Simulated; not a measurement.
# PtSe2 monolayer (1T): phonon inputs changed, part 2 of 2

Aim: a phonon run on PtSe2 monolayer (1T) at the usual settings, then tests of other inputs against it.

DFT PBE, scalar-relativistic, plane waves, PAW.

So far, highest frequency on the path or at a solved wavevector (cm⁻¹): step 3 (phonons on a q mesh) 222.

## 5. Test: cold smearing 0.2 eV

The change under test: cold smearing 0.2 eV. Smearing changes how the states near the Fermi level or the gap screen a displacement. Against the base run the input also has a 2×2×1 q mesh, no typed dielectric and Born tensors and a 10×10×1 k mesh.

The input, input.yaml:

```yaml
crystal:
  lattice:
    - [3.7480536492, 0.0, 0.0]
    - [-1.8740268246, 3.245909675, 0.0]
    - [0.0, 0.0, 29.9272]
  atoms:
    - { symbol: Pt, position: [0.0, 0.0, 0.3341441899] }
    - { symbol: Se, position: [0.3333333333, 0.6666666667, 0.3778557833] }
    - { symbol: Se, position: [0.6666666667, 0.3333333333, 0.2904325965] }
  periodic: [true, true, false]
kpoints:
  mp_grid: { grid: [10, 10, 1] }
hamiltonian:
  xc: pbe
scf:
  occupations: { method: cold, width: 0.2 }
output:
  eigenvalues: true
phonons:
  method: dfpt
  qmesh: [2, 2, 1]
  temperatures: { t_max: 1000, t_step: 50 }
  qpath:
    path:
      - [0.0, 0.0, 0.0]
      - [0.5, 0.0, 0.0]
      - [0.33333333, 0.33333333, 0.0]
      - [0.0, 0.0, 0.0]
    npoints: 10
```

Command:

```console
> dft run input.yaml --threads 8 --pin off --max-ram 14336MiB --backend cpu --events-out ev --progress --plain --runs-dir out
```

Numbers of over 12 decimals in the logs are rounded to 6 here.

Log:

```text
[...]
Crystal: 3 atoms, lattice volume = 364.090 Å³
Basis set: ecut = 420 eV, 7133 PW (Γ), exchange–correlation on 54×54×432 points (8 copies of the dense FFT grid, shifted against one another)
Bands: 30, of which v1, the nominal top of the filled ones, is band 25 counted from 1 (24 counted from 0)
Symmetry: 12 space group operations
k-points: 14 of 100 (irreducible under 6 space group operations, time reversal used)
[...]
SCF iter   1: F=—  HF=-23462.365853 eV  |F-HF|=—  |Δ(HF+E_count)|=         —  Δρ=1.34e-3  dr2=7.09e-3  ethr=1.77e-3  ⟨swp⟩=10.2  Hψ=2376  notcnv=0
[...]
SCF iter  10: F=-23462.359632 eV  HF=-23462.359632 eV  |F-HF|=9.46e-11  |Δ(HF+E_count)|=  2.33e-10  S|Δr|=  2.71e-11  Δρ=1.99e-8  dr2=2.38e-12  ethr=1.00e-12  ⟨swp⟩=18.2  Hψ=2956  notcnv=0
SCF 1 converged in 10 iterations: F = -23462.359632 eV  dr2 = 2.38e-12
[...]
SCF converged after 10 iterations
Stability not checked: this state was not tested for a lower state beside it, because cold or Methfessel-Paxton smearing, or corrected tetrahedra, fill the levels in a way that the test cannot read (fill_not_monotonic; see scf.lower_state_search)
Free energy (F): -23462.359632 eV
F+E_penalty+E_count: -23462.359631 eV  (lagrangian_ev)
[...]
Internal energy: -23462.359632 eV  (E = F + TS)
E sigma→0 (E₀):  -23462.359632 eV
Entropy (-TS):   0.000000 eV (0.000 meV/atom)
Fermi energy:    -4.861520 eV
Step filling:    the computed levels leave a gap of 1.4533 eV = 7.3 smearing widths at the electron count; against every level under it full and every level over it empty, smearing changes F+E_penalty+E_count by -8.40e-8 meV and its σ→0 estimate by -1.14e-5 meV
[...]
--- Band table (eV; the first three rows and the last of 14) ---
  k-point 0: bands = [... 21 lower, -6.9143, -6.2778, -5.7322, -5.7322, -2.7755, -2.7755, -1.2058 (-1.2059°), -0.4563, ... 1 higher]
  k-point 1: bands = [... 21 lower, -7.2621, -6.0995, -5.7839, -5.7338, -3.4210, -2.9251, -0.8417 (-0.8418°), -0.2823, ... 1 higher]
  k-point 2: bands = [... 21 lower, -7.7572, -6.0068, -5.8873, -5.8386, -4.2788, -3.1365, -0.1494 (-0.1500°), 0.0579, ... 1 higher]
  k-point 13: bands = [... 21 lower, -8.1258, -7.8508, -6.8569, -6.4765, -4.0562, -3.7176, 0.3495, 1.9144, ... 1 higher]
  ° read free of the cell's end (the report's vacuum.weakly_bound_levels)
[...]
ASR residual: 4.888e-5 → 0.000e0 eV/Å²; symmetrization residual: 1.344e-5 eV/Å²
[...]
ASR residual per site (eV/Å²): 4.89e-5 3.53e-5 1.17e-5
  Γ frequencies (cm⁻¹): 0.00 0.00 0.00 170.16 170.16 196.70 214.11 214.11 222.54
--- Phonons (arbitrary-q DFPT): 2 irreducible q on the 2×2×1 mesh ---
[...]
interpolated dispersion: 31 rows × 9 modes
[...]
zero-point energy: 0.088919 eV/cell   skipped modes (ω ≤ 0): 3   left out of the sums: 8.33e-4 of the cell's modes: C_V's classical limit lies that fraction below 3 k_B per atom; for a crystal, a wire or a layer, F and S can be off by more, and a phonons.interpolated_qmesh denser along its periods is the remedy for the sampling
```

Wall time 1.8 min (8 threads of Arm Neoverse V1, shared host); peak memory 1.8 GiB; 13 min of CPU time.

Numbers from this step:

```yaml
gap_on_the_k_mesh: 1.453 eV
sum_rule_residual_before_enforcement: 4.89e-5 eV/Å²
lowest_frequency_on_the_path: 0 cm⁻¹
mean_frequency: 159.4 cm⁻¹
highest_optical_mode_at_the_zone_centre_no_lo_to_term: 222.5 cm⁻¹
lowest_mode_on_the_q_mesh_acoustic_modes_at_gamma_apart: 78.78 cm⁻¹
zero_point_energy_per_atom: 29.64 meV
heat_capacity_at_300_k: 23.61 J/(mol atoms K)
vibrational_entropy_at_300_k: 34.75 J/(mol atoms K)
edges_of_the_widest_gap_between_branches_on_path_and_mesh: 176.4, 187.9 cm⁻¹
```

Frequencies (cm⁻¹) solved at each irreducible wavevector; negative means imaginary. Frequencies by wavevector, by row:

```csv
q in reciprocal lattice units,star,mode 1,mode 2,mode 3,mode 4,mode 5,mode 6,mode 7,mode 8,mode 9
0 0 0,1,0,0,0,170.2,170.2,196.7,214.1,214.1,222.5
0 -0.5 0,3,78.8,98.7,158.1,160.8,162.1,198.8,200.1,208.5,216.6
```

Without the LO-TO term. Patterns of degenerate modes are one choice out of their space. The modes at Γ (shares of kinetic energy by element, %):

```csv
mode,frequency (cm⁻¹),symmetry,Pt %,Se %
1,0.0,acoustic,55,45
2,0.0,acoustic,55,45
3,0.0,acoustic,55,45
4,170.2,Eg,0,100
5,170.2,Eg,0,100
6,196.7,A1g,0,100
7,214.1,Eu,45,55
8,214.1,Eu,45,55
9,222.5,A2u,45,55
```

With cold smearing 0.2 eV the modes at Γ move by up to 0.1 cm⁻¹.

## 6. Test: Methfessel-Paxton smearing 0.05 eV

The change under test: Methfessel-Paxton smearing 0.05 eV. Smearing changes how the states near the Fermi level or the gap screen a displacement. Against the base run the input also has a 2×2×1 q mesh, no typed dielectric and Born tensors and a 10×10×1 k mesh.

Edit input.yaml of step 5 so:

```diff
@@ -15,3 +15,3 @@
 scf:
-  occupations: { method: cold, width: 0.2 }
+  occupations: { method: methfessel_paxton, width: 0.05 }
 output:
```

Log:

```text
[...]
Crystal: 3 atoms, lattice volume = 364.090 Å³
Basis set: ecut = 420 eV, 7133 PW (Γ), exchange–correlation on 54×54×432 points (8 copies of the dense FFT grid, shifted against one another)
Bands: 30, of which v1, the nominal top of the filled ones, is band 25 counted from 1 (24 counted from 0)
Symmetry: 12 space group operations
k-points: 14 of 100 (irreducible under 6 space group operations, time reversal used)
[...]
SCF iter   1: F=—  HF=-23462.366413 eV  |F-HF|=—  |Δ(HF+E_count)|=         —  Δρ=1.34e-3  dr2=7.07e-3  ethr=1.77e-3  ⟨swp⟩=12.1  Hψ=2544  notcnv=0
[...]
SCF iter  10: F=-23462.359631 eV  HF=-23462.359631 eV  |F-HF|=8.73e-11  |Δ(HF+E_count)|=  1.16e-10  S|Δr|=    0.00e0  Δρ=2.36e-8  dr2=2.30e-12  ethr=1.00e-12  ⟨swp⟩=19.5  Hψ=2879  notcnv=0
SCF 1 converged in 10 iterations: F = -23462.359631 eV  dr2 = 2.30e-12
[...]
SCF converged after 10 iterations
[...]
Free energy (F): -23462.359631 eV
[...]
Internal energy: -23462.359631 eV  (E = F + TS)
E sigma→0 (E₀):  -23462.359631 eV
Fermi energy:    -5.005785 eV
[...]
--- Band table (eV; the first three rows and the last of 14) ---
  k-point 0: bands = [... 21 lower, -6.9143, -6.2778, -5.7322, -5.7322, -2.7755, -2.7755, -1.2058 (-1.2059°), -0.4563, ... 1 higher]
  k-point 1: bands = [... 21 lower, -7.2621, -6.0995, -5.7839, -5.7338, -3.4210, -2.9251, -0.8417 (-0.8418°), -0.2823, ... 1 higher]
  k-point 2: bands = [... 21 lower, -7.7572, -6.0068, -5.8873, -5.8386, -4.2788, -3.1365, -0.1494 (-0.1500°), 0.0580, ... 1 higher]
  k-point 13: bands = [... 21 lower, -8.1258, -7.8508, -6.8569, -6.4765, -4.0562, -3.7176, 0.3495, 1.9144, ... 1 higher]
  ° read free of the cell's end (the report's vacuum.weakly_bound_levels)
[...]
ASR residual: 9.395e-5 → 0.000e0 eV/Å²; symmetrization residual: 1.395e-5 eV/Å²
[...]
ASR residual per site (eV/Å²): 9.40e-5 3.43e-5 1.05e-5
  Γ frequencies (cm⁻¹): 0.00 0.00 0.00 170.16 170.16 196.70 214.11 214.11 222.54
--- Phonons (arbitrary-q DFPT): 2 irreducible q on the 2×2×1 mesh ---
[...]
interpolated dispersion: 31 rows × 9 modes
[...]
```

Run time: 2.3 min. Hardware: 8 threads; peak memory 1.8 GiB; 13 min of CPU time.

Numbers from this step:

```
sum-rule residual before enforcement : 9.40e-5 eV/Å²
mean frequency                       : 159.5 cm⁻¹
```

Frequencies (cm⁻¹) solved at each irreducible wavevector; negative means imaginary. Frequencies by wavevector, by row:

```csv
q in reciprocal lattice units,star,mode 1,mode 2,mode 3,mode 4,mode 5,mode 6,mode 7,mode 8,mode 9
0 0 0,1,0,0,0,170.2,170.2,196.7,214.1,214.1,222.5
0 -0.5 0,3,78.8,98.7,158.1,160.8,162.1,198.8,200.1,208.5,216.6
```

Without the LO-TO term. Patterns of degenerate modes are one choice out of their space. The modes at Γ (shares of kinetic energy by element, %):

```csv
mode,frequency (cm⁻¹),symmetry,Pt %,Se %
1,0.0,acoustic,55,45
2,0.0,acoustic,55,45
3,0.0,acoustic,55,45
4,170.2,Eg,0,100
5,170.2,Eg,0,100
6,196.7,A1g,0,100
7,214.1,Eu,45,55
8,214.1,Eu,45,55
9,222.5,A2u,45,55
```

With Methfessel-Paxton smearing 0.05 eV the modes at Γ move by up to 0.1 cm⁻¹. The gap is many times the width, so the smearing changes the occupations by next to nothing.

## 7. Summary of results

```json
{
  "highest optical mode at the zone centre (no LO-TO term), base": "222 cm⁻¹",
  "lowest optical zone-centre mode, base": "170 cm⁻¹",
  "highest optical mode at the zone centre (no LO-TO term), cold smearing 0.2 eV": "223 cm⁻¹",
  "lowest optical zone-centre mode, cold smearing 0.2 eV": "170 cm⁻¹",
  "highest optical mode at the zone centre (no LO-TO term), Methfessel-Paxton smearing 0.05 eV": "223 cm⁻¹",
  "lowest optical zone-centre mode, Methfessel-Paxton smearing 0.05 eV": "170 cm⁻¹"
}
```

With a path without a q mesh the run was refused at the start: a path without a q mesh. With cold smearing 0.2 eV the modes at Γ move by up to 0.1 cm⁻¹. With Methfessel-Paxton smearing 0.05 eV the modes at Γ move by up to 0.1 cm⁻¹. The gap is many times the width, so the smearing changes the occupations by next to nothing. In a sheet or slab the interpolated bending branch near Γ is rough, since the rotational sum rule isn't imposed. Dielectric tensors refer to the cell with its vacuum. Spin-orbit coupling is left out, which can matter for the heavy elements here. The starting cell was built on a prototype and not taken from a measurement. These are harmonic frequencies at zero temperature: anharmonic shifts, linewidths and thermal expansion are left out.

[Logs are printed without paths, hosts, clocks, repeated set-up lines and the standing remarks that a program may print on its own settings, such as how far it seeks lower states.]

[Hosts, paths, dates, database ids (printed as entryN), source tags and the programs' standing remarks are cut or masked in the printed files.]
